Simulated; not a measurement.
# Offsets and T(E) for GaP/AlP

Aim: the band alignment of GaP/AlP and what a thin layer of the second crystal passes. The lead is GaP zinc blende(001) and the layer set into it AlP zinc blende(001), on a common net of side 3.896 Å (+0.0 % and +0.0 % against typed lattice constants near PBE's). Layer spacings come from each crystal relaxed along the normal on that net, and the joins take bond lengths estimated from both crystals. The first steps treat the bulk crystals alone.

Calculated with an electronic-structure code; PBE DFT, plane waves, PAW files, in the first sound run; inputs show where later runs differ.

This is a report of a sequence of runs, with most program output left out.

### 1. The structure

Symmetry: F-43m, No. 216, cubic system. Conventional cell: a = 5.510 Å, b = 5.510 Å, c = 5.510 Å, α = 90.00°, β = 90.00°, γ = 90.00°. Nearest to Ga lie 4 P at 2.39 Å. P has 4 Ga at 2.39 Å nearest. Farther neighbours are not listed.

Coordinates:

```cif
data_structure
_symmetry_space_group_name_H-M 'P 1'
_symmetry_Int_Tables_number 1
_cell_length_a 3.8960
_cell_length_b 3.8960
_cell_length_c 5.5102
_cell_angle_alpha 90.000
_cell_angle_beta 90.000
_cell_angle_gamma 90.000
_cell_volume 83.64
loop_
_atom_site_label
_atom_site_type_symbol
_atom_site_fract_x
_atom_site_fract_y
_atom_site_fract_z
_atom_site_occupancy
Ga1 Ga 0.00000 0.00000 0.00000 1
P2 P 0.50000 0.00000 0.25000 1
Ga3 Ga 0.50000 0.50000 0.50000 1
P4 P 0.00000 0.50000 0.75000 1
```

### 2. Relaxing along the normal, crystal GaP zinc blende(001)

The crystal is held to the common net and relaxed along the normal.

The input, input.yaml:

```yaml
crystal:
  lattice:
    - [3.896, 0.0, 0.0]
    - [0.0, 3.896, 0.0]
    - [0.0, 0.0, 5.5101567727]
  atoms:
    - { symbol: Ga, position: [0.0, 0.0, 0.0] }
    - { symbol: P, position: [0.5, 0.0, 0.25] }
    - { symbol: Ga, position: [0.5, 0.5, 0.5] }
    - { symbol: P, position: [0.0, 0.5, 0.75] }
kpoints:
  mp_grid: { grid: [6, 6, 4] }
scf:
  occupations: { method: fixed }
  max_iter: 120
hamiltonian:
  xc: pbe
output: {}
relax:
  f_tol: 0.01
  max_steps: 40
  cell: { fix: [a, b, angles] }
```

Command:

```console
> dft run input.yaml --threads 4 --pin off --max-ram 10240MiB --backend cpu --events-out ev --progress --plain --runs-dir out
```

The job ended after 3.5 s (4 threads of Arm Neoverse V1, shared host; peak memory 0.35 GiB).

Step by step:

```tsv
step	energy less that of the first step (eV)	largest force component (eV/Å)	pressure (GPa)	volume (Å³)
1	0.0000	0.0000	-0.16	83.64
2	-0.0002	0.0000	-0.02	83.49
3*	-0.0001	0.0000	-0.02	83.49
```

Relaxation steps marked * repeat the geometry before them on a plane-wave basis chosen anew for their cell, so energy and pressure can jump there.

The run keeps the 16 symmetry operations that it works with, so distortions that break them were not tested.

```tsv
cell as run	before	after	change
a (Å)	3.896	3.896	+0.0 %
b (Å)	3.896	3.896	+0.0 %
c (Å)	5.510	5.501	-0.2 %
volume (Å³/atom)	20.91	20.87	-0.2 %
```

The relaxed structure:

```xyz
4
Lattice="3.8960 0.0000 0.0000 0.0000 3.8960 0.0000 0.0000 0.0000 5.5007" Properties=species:S:1:pos:R:3 pbc="T T T"
Ga    0.0000    0.0000    0.0000
P     1.9480    0.0000    1.3752
Ga    1.9480    1.9480    2.7503
P     0.0000    1.9480    4.1255
```

This step gave:

```yaml
free_energy: -9079.1085 eV
fermi_energy: 6.709 eV
pressure: -0.02399 GPa
```

The cell shrank by 0.2 % in volume.

### 3. The bulk crystal and its band edges, crystal GaP zinc blende(001)

The band edges of this cell are searched, off the mesh as well.

The input, input.yaml:

```yaml
crystal:
  lattice:
    - [3.896, 0.0, 0.0]
    - [0.0, 3.896, 0.0]
    - [0.0, 0.0, 5.5006782329]
  atoms:
    - { symbol: Ga, position: [0.0, 0.0, 0.0] }
    - { symbol: P, position: [0.5, 0.0, 0.25] }
    - { symbol: Ga, position: [0.5, 0.5, 0.5] }
    - { symbol: P, position: [0.0, 0.5, 0.75] }
kpoints:
  mp_grid: { grid: [6, 6, 6] }
  band_path: { path: [VBM, CBM], npoints: 24 }
scf:
  occupations: { method: fixed }
  max_iter: 120
hamiltonian:
  xc: pbe
output:
  eigenvalues: true
checkpoint:
  write: GaP.run
  compress: false
  write_wavefunctions: false
```

Wall time 7.6 s (4 threads); peak memory 0.34 GiB; 29 s of CPU time.

This step gave:

| Property | Result |
| --- | --- |
| free energy | -9079.1090 eV |
| gap on the k-mesh | 1.570 eV |
| gap on path | 1.570 eV, by band count; negative where bands overlap |
| edge places on path | 0, 0 1/A along the path |

Levels at VBM (eV): -6.61, -2.59, -2.59, -0.01, -0.01, 0.00, 1.57, 1.71, 1.83, 3.88.

The searched edges give 1.57 eV, as on the mesh.

### 4. Relaxing along the normal, crystal AlP zinc blende(001)

System of this step: AlP. The structure is cubic, space group F-43m (No. 216). Conventional cell: a = 5.510 Å, b = 5.510 Å, c = 5.510 Å, α = 90.00°, β = 90.00°, γ = 90.00°. Nearest to Al lie 4 P at 2.39 Å. P has 4 Al at 2.39 Å nearest. Farther neighbours are not listed.

The input, input.yaml:

```yaml
crystal:
  lattice:
    - [3.896, 0.0, 0.0]
    - [0.0, 3.896, 0.0]
    - [0.0, 0.0, 5.5101567727]
  atoms:
    - { symbol: Al, position: [0.0, 0.0, 0.0] }
    - { symbol: P, position: [0.5, 0.0, 0.25] }
    - { symbol: Al, position: [0.5, 0.5, 0.5] }
    - { symbol: P, position: [0.0, 0.5, 0.75] }
kpoints:
  mp_grid: { grid: [6, 6, 4] }
scf:
  occupations: { method: fixed }
  max_iter: 120
hamiltonian:
  xc: pbe
output: {}
relax:
  f_tol: 0.01
  max_steps: 40
  cell: { fix: [a, b, angles] }
```

Elapsed: 2.1 s, on 4 threads; peak memory 0.37 GiB.

Relaxation path:

```tsv
step	energy less that of the first step (eV)	largest force component (eV/Å)	pressure (GPa)	volume (Å³)
1	0.0000	0.0000	-0.09	83.64
2	-0.0001	0.0000	0.00	83.55
3*	-0.0001	0.0000	0.00	83.55
```

Relaxation steps marked * repeat the geometry before them on a plane-wave basis chosen anew for their cell, so energy and pressure can jump there.

Forces are held to the 16 operations that the run works with; a distortion that breaks them can't arise in this run.

```tsv
cell as run	before	after	change
a (Å)	3.896	3.896	+0.0 %
b (Å)	3.896	3.896	+0.0 %
c (Å)	5.510	5.504	-0.1 %
volume (Å³/atom)	20.91	20.89	-0.1 %
```

The relaxed structure:

```cif
data_structure
_symmetry_space_group_name_H-M 'P 1'
_symmetry_Int_Tables_number 1
_cell_length_a 3.8960
_cell_length_b 3.8960
_cell_length_c 5.5044
_cell_angle_alpha 90.000
_cell_angle_beta 90.000
_cell_angle_gamma 90.000
_cell_volume 83.55
loop_
_atom_site_label
_atom_site_type_symbol
_atom_site_fract_x
_atom_site_fract_y
_atom_site_fract_z
_atom_site_occupancy
Al1 Al 0.00000 0.00000 0.00000 1
P2 P 0.50000 0.00000 0.25000 1
Al3 Al 0.50000 0.50000 0.50000 1
P4 P 0.00000 0.50000 0.75000 1
```

This step gave:

```yaml
free_energy: -2588.8828 eV
fermi_energy: 4.799 eV
pressure: -0.003530 GPa
```

### 5. Band edges, crystal AlP zinc blende(001)

The band edges of the next crystal.

The input, input.yaml:

```yaml
crystal:
  lattice:
    - [3.896, 0.0, 0.0]
    - [0.0, 3.896, 0.0]
    - [0.0, 0.0, 5.5044409667]
  atoms:
    - { symbol: Al, position: [0.0, 0.0, 0.0] }
    - { symbol: P, position: [0.5, 0.0, 0.25] }
    - { symbol: Al, position: [0.5, 0.5, 0.5] }
    - { symbol: P, position: [0.0, 0.5, 0.75] }
kpoints:
  mp_grid: { grid: [6, 6, 6] }
  band_path: { path: [VBM, CBM], npoints: 24 }
scf:
  occupations: { method: fixed }
  max_iter: 120
hamiltonian:
  xc: pbe
output:
  eigenvalues: true
checkpoint:
  write: AlP.run
  compress: false
  write_wavefunctions: false
```

Run time: 4.7 s. Hardware: 4 threads; peak memory 0.36 GiB.

Numbers from this step:

```yaml
free_energy: -2588.8829 eV
gap_on_the_k_mesh: 1.626 eV
gap_on_path: 1.626 eV, by band count; negative where bands overlap
```

Levels at VBM (eV): -5.21, -2.05, -2.05, 0.00, 0.00, 0.00, 1.63, 2.47, 3.08, 4.52.

The searched edges give 1.63 eV, as on the mesh.

### 6. Transmission through the layer, stack GaP 14 / AlP 2, barrier thickness 2.74 Å

This step: PBE DFT, plane waves, PAW files; ballistic transmission by layer matching, the first crystal as both leads.

System of this step: GaP (14) / AlP (2). The cell holds 16 atoms: 8 P, 7 Ga and 1 Al. Cell: a = 3.896 Å, b = 3.896 Å, c = 22.005 Å, α = 90.0°, β = 90.0°, γ = 90.0°. Regions: 0: GaP, 14 atoms (7 P and 7 Ga); 1: AlP, 2 atoms (1 P and 1 Al). The structure's axis is c.

The layer is set into the first crystal, whose middle serves as both leads. T(E) is solved over a window about the lead's gap, at the wavevectors (0, 0).

The input, input.yaml:

```yaml
crystal:
  lattice:
    - [3.896, 0.0, 0.0]
    - [0.0, 3.896, 0.0]
    - [0.0, 0.0, 22.004557962]
  atoms:
    - { symbol: P, position: [0.5, 0.0, 0.0] }
    - { symbol: Ga, position: [0.5, 0.5, 0.0624947595] }
    - { symbol: P, position: [0.0, 0.5, 0.124989519] }
    - { symbol: Ga, position: [0.0, 0.0, 0.1874842786] }
    - { symbol: P, position: [0.5, 0.0, 0.2499790381] }
    - { symbol: Ga, position: [0.5, 0.5, 0.3124737976] }
    - { symbol: P, position: [0.0, 0.5, 0.3749685571] }
    - { symbol: Ga, position: [0.0, 0.0, 0.4374633167] }
    - { symbol: P, position: [0.5, 0.0, 0.4999580762] }
    - { symbol: Ga, position: [0.5, 0.5, 0.5624528357] }
    - { symbol: P, position: [0.0, 0.5, 0.6249475952] }
    - { symbol: Ga, position: [0.0, 0.0, 0.6874423547] }
    - { symbol: P, position: [0.5, 0.0, 0.7499371143] }
    - { symbol: Ga, position: [0.5, 0.5, 0.8124318738] }
    - { symbol: P, position: [0.0, 0.5, 0.8753410981] }
    - { symbol: Al, position: [0.0, 0.0, 0.9378786072] }
kpoints:
  mp_grid: { grid: [6, 6, 1] }
scf:
  occupations: { method: fixed }
  max_iter: 120
hamiltonian:
  xc: pbe
output:
  eigenvalues: true
  transmission:
    leads: [[6, 8]]
    kpoints: [[0.0, 0.0]]
    e_range: [-1.5, 3.6]
    de: 0.06
  write_potential: true
  write_density: true
  volumetric_format: npy
```

The job ended after 22 s (4 threads; peak memory 0.97 GiB).

This step gave:

| Property | Result |
| --- | --- |
| free energy | -33071.3088 eV |
| Fermi energy | 6.470 eV |
| gap on the k-mesh | 1.593 eV |
| potential step in the lower lead | 0.4 meV |
| slowest decay in the lead, at its filling level | 0.1 Å⁻¹ |

One spin. Transmission, mean over the listed wavevectors against energy, zero at the highest filled level on the SCF mesh:

```tsv
energy (eV)	transmission, mean over the listed wavevectors
-1.50	2.82
-1.32	2.81
-1.14	2.81
-0.96	2.79
-0.78	2.78
-0.60	2.74
-0.42	2.69
-0.24	2.57
-0.12	2.38
0.00	1.71
0.06	0
0.24	0
0.42	0
0.60	0
0.78	0
0.96	0
1.14	0
1.32	0
1.50	0
1.68	0.680
1.86	1.62
2.04	2.17
2.22	2.30
2.34	2.35
2.52	2.38
2.70	2.34
2.88	2.08
3.06	0.253
3.24	0.986
3.42	0.997
3.60	2.80
```

Lower lead, k parallel (0, 0); values up to 1.5 1/Å, a degenerate pair printed once or twice; energies at which all values exceed this have no row. The Im kz of the slowest decaying states by energy, zero at the highest filled level on the SCF mesh:

```tsv
energy (eV)	decay 1 (Å⁻¹)	decay 2 (Å⁻¹)	decay 3 (Å⁻¹)	decay 4 (Å⁻¹)
-1.5000	0.879	-	-	-
-1.2600	0.845	-	-	-
-1.0200	0.809	-	-	-
-0.7800	0.773	-	-	-
-0.4800	0.724	-	-	-
-0.2400	0.683	-	-	-
0.0000	0.640	-	-	-
0.2400	0.0641	0.135	0.135	0.593
0.4800	0.0888	0.194	0.194	0.542
0.7200	0.099	0.230	0.230	0.486
1.0200	0.0979	0.260	0.405	1.43
1.2600	0.0854	0.275	0.326	1.42
1.5000	0.0554	0.217	0.284	1.40
1.7400	0.288	1.38	-	-
1.9800	0.288	0.288	1.36	-
2.2200	0.284	0.284	1.34	-
2.5200	0.272	1.32	-	-
2.7600	0.258	1.30	-	-
3.0000	0.0422	0.239	1.28	1.48
3.2400	0.0630	0.213	1.26	1.45
3.4800	0.0147	0.178	1.24	1.42
```

Lower lead, k parallel (0, 0). Re kz of states that move upwards against energy, zero at the highest filled level on the SCF mesh:

```tsv
energy (eV)	channel 1 (Å⁻¹)	channel 2 (Å⁻¹)	channel 3 (Å⁻¹)
-1.50	-0.551	-0.551	-0.283
-1.32	-0.497	-0.497	-0.258
-1.14	-0.446	-0.446	-0.233
-0.96	-0.396	-0.396	-0.207
-0.78	-0.346	-0.346	-0.181
-0.60	-0.295	-0.295	-0.155
-0.42	-0.242	-0.242	-0.126
-0.24	-0.184	-0.184	-0.0952
-0.12	-0.137	-0.137	-0.0711
0.00	-0.0728	-0.0728	-0.0392
0.06	-	-	-
0.24	-	-	-
0.42	-	-	-
0.60	-	-	-
0.78	-	-	-
0.96	-	-	-
1.14	-	-	-
1.32	-	-	-
1.50	-	-	-
1.68	0.0377	-	-
1.86	-0.751	0.0842	-
2.04	-1.04	-0.657	0.118
2.22	-0.968	-0.583	0.150
2.34	-0.929	-0.540	0.170
2.52	-0.876	-0.479	0.201
2.70	-0.828	-0.419	0.234
2.88	-0.783	-0.352	0.279
3.06	-0.739	-	-
3.24	-0.696	-	-
3.42	-0.652	-	-
3.60	-0.604	-0.211	0.347
```

At the listed wavevectors the lead's channels close after -0.00 eV and open again at +1.68 eV (grid energies). At +1.88 eV, 0.2 eV over the upper of these grid energies, the mean transmission is 1.7, and at -0.20 eV it is 2.5. In the worse lead the potential repeats within 0.4 meV, which the program lets pass.

### 7. T(E) of the stack, stack GaP 14 / AlP 6, barrier thickness 8.25 Å

System of this step: GaP (14) / AlP (6). The cell holds 20 atoms: 10 P, 7 Ga and 3 Al. Its edges and angles: a = 3.896 Å, b = 3.896 Å, c = 27.509 Å, α = 90.0°, β = 90.0°, γ = 90.0°. Regions: 0: GaP, 14 atoms (7 P and 7 Ga); 1: AlP, 6 atoms (3 P and 3 Al). The structure's axis is c.

A thicker layer on the same net, with the same lead.

The input, input.yaml:

```yaml
crystal:
  lattice:
    - [3.896, 0.0, 0.0]
    - [0.0, 3.896, 0.0]
    - [0.0, 0.0, 27.5089989287]
  atoms:
    - { symbol: P, position: [0.5, 0.0, 0.0] }
    - { symbol: Ga, position: [0.5, 0.5, 0.0499898074] }
    - { symbol: P, position: [0.0, 0.5, 0.0999796148] }
    - { symbol: Ga, position: [0.0, 0.0, 0.1499694222] }
    - { symbol: P, position: [0.5, 0.0, 0.1999592296] }
    - { symbol: Ga, position: [0.5, 0.5, 0.249949037] }
    - { symbol: P, position: [0.0, 0.5, 0.2999388444] }
    - { symbol: Ga, position: [0.0, 0.0, 0.3499286518] }
    - { symbol: P, position: [0.5, 0.0, 0.3999184592] }
    - { symbol: Ga, position: [0.5, 0.5, 0.4499082666] }
    - { symbol: P, position: [0.0, 0.5, 0.499898074] }
    - { symbol: Ga, position: [0.0, 0.0, 0.5498878814] }
    - { symbol: P, position: [0.5, 0.0, 0.5998776888] }
    - { symbol: Ga, position: [0.5, 0.5, 0.6498674962] }
    - { symbol: P, position: [0.0, 0.5, 0.7001888357] }
    - { symbol: Al, position: [0.0, 0.0, 0.7502128386] }
    - { symbol: P, position: [0.5, 0.0, 0.8002368414] }
    - { symbol: Al, position: [0.5, 0.5, 0.8502608443] }
    - { symbol: P, position: [0.0, 0.5, 0.9002848472] }
    - { symbol: Al, position: [0.0, 0.0, 0.9503088501] }
kpoints:
  mp_grid: { grid: [6, 6, 1] }
scf:
  occupations: { method: fixed }
  max_iter: 120
hamiltonian:
  xc: pbe
output:
  eigenvalues: true
  transmission:
    leads: [[6, 8]]
    kpoints: [[0.0, 0.0]]
    e_range: [-1.5, 3.6]
    de: 0.06
  write_potential: true
  write_density: true
  volumetric_format: npy
  elf: true
```

Run time: 33 s. Hardware: 4 threads; peak memory 1.3 GiB; 2.1 min of CPU time.

This step gave:

```
free energy                      : -35660.1932 eV
Fermi energy                     : 6.179 eV
gap on the k-mesh                : 1.439 eV
potential step in the lower lead : 0.6 meV
```

One spin. The transmission, mean over the listed wavevectors by energy, zero at the highest filled level on the SCF mesh:

```tsv
energy (eV)	transmission, mean over the listed wavevectors
-1.380	2.84
-1.200	2.83
-1.020	2.77
-0.780	2.47
-0.600	2.06
-0.420	1.58
-0.180	0.942
0.000	0.452
0.180	0
0.420	0
0.600	0
0.780	0
1.020	0
1.200	0
1.380	0
1.620	0
1.800	1.32
1.980	1.58
2.220	1.89
2.400	2.03
2.520	2.05
2.580	2.04
2.820	1.75
3.000	0.683
3.180	0.698
3.420	1.000
3.600	2.49
```

Valence density in the ca plane at fractional y = 0.000, with atoms of P and Ga and Al within 0.2 Å of it. It is the smooth field of the valence electrons, not physical close to the nuclei.

Ten steps, logarithmic in the rise over the least value, from '0' (0 e/Å³) to '9' (37 e/Å³), each cell a mean:
```
00000000268621000000000000000000000000000000
00000000123211100000000000111100000000000111
10000000001112110000000000112111000000000112
21000000000122121000000000122121000000000122
11100000000121011100000000121012100000000121
11100000000121111100000000121111100000000121
11000000001122211000000000122211000000000122
10000000011111110000000000111110000000000111
00000000145421000000000000011000000000000011
00000001279721000000000000000000000000000000
```
Columns run along c (16.0 Å, from fractional 0.42 to 1.00 of the cell), rows up along a (3.9 Å). Atoms in or near the plane, at fractional coordinates: Ga at (0.55, 0.00), P at (0.60, 0.50), Al at (0.75, 0.00), P at (0.80, 0.50), Al at (0.95, 0.00).

Electrostatic potential energy in the ca plane at fractional y = 0.000, with atoms of P and Ga and Al within 0.2 Å of it. With pseudopotentials it is smooth inside the atoms' cores, unlike the true potential.

Ten even steps from '0' (-51 eV) to '9' (10 eV), each cell a mean:
```
99999998655568999999998678768999999998678768
99999999865679999999999866678999999999866678
89999999988887789999999988887789999999988887
37999999999861137999999999862137999999999862
06999999999830006999999999830006999999999830
16999999999840016999999999840016999999999840
68999999999875468999999999875468999999999875
99999999877788899999999877788899999999877788
99999999755578999999998767678999999999766678
99999998655568999999998678768999999998678768
```
Columns run along c (16.0 Å, from fractional 0.42 to 1.00 of the cell; values clipped at the 3rd and 97th percentile), rows up along a (3.9 Å). Atoms in or near the plane, at fractional coordinates: Ga at (0.55, 0.00), P at (0.60, 0.50), Al at (0.75, 0.00), P at (0.80, 0.50), Al at (0.95, 0.00).

ELF in the ca plane at fractional y = 0.000, with atoms of P and Ga and Al within 0.2 Å of it. It is the smooth field of the valence electrons, not physical close to the nuclei.

Values, 6 rows by 16 columns, each cell a mean:
```
0.36 0.04 0.10 0.21 0.15 0.42 0.13 0.03 0.20 0.14 0.30 0.32 0.04 0.09 0.21 0.14
0.69 0.23 0.04 0.19 0.52 0.79 0.50 0.06 0.10 0.29 0.75 0.68 0.25 0.04 0.18 0.50
0.37 0.46 0.03 0.09 0.68 0.25 0.64 0.15 0.02 0.34 0.61 0.34 0.48 0.03 0.08 0.66
0.48 0.41 0.03 0.12 0.68 0.45 0.63 0.13 0.03 0.35 0.72 0.46 0.43 0.03 0.11 0.66
0.65 0.15 0.06 0.21 0.39 0.74 0.39 0.04 0.14 0.25 0.63 0.63 0.16 0.05 0.21 0.37
0.23 0.02 0.11 0.19 0.13 0.30 0.07 0.03 0.21 0.12 0.22 0.21 0.02 0.11 0.20 0.11
```
Columns run along c (16.0 Å, from fractional 0.00 to 0.58 of the cell), rows up along a (3.9 Å). Atoms in or near the plane, at fractional coordinates: P at (0.00, 0.50), Ga at (0.15, 0.00), P at (0.20, 0.50), Ga at (0.35, 0.00), P at (0.40, 0.50), Ga at (0.55, 0.00).

At the listed wavevectors the lead's channels close after +0.06 eV and open again at +1.68 eV (grid energies). At +1.88 eV, 0.2 eV over the upper of these grid energies, the mean transmission is 0.97, and at -0.14 eV it is 0.84. In the worse lead the potential repeats within 0.6 meV, which the program lets pass.

(Part 1 of 2 ends here.)

[Logs are printed without paths, hosts, clocks, repeated set-up lines and the standing remarks that a program may print on its own settings, such as how far it seeks lower states.]

[Hosts, paths, dates, database ids (printed as entryN), source tags and the programs' standing remarks are cut or masked in the printed files.]
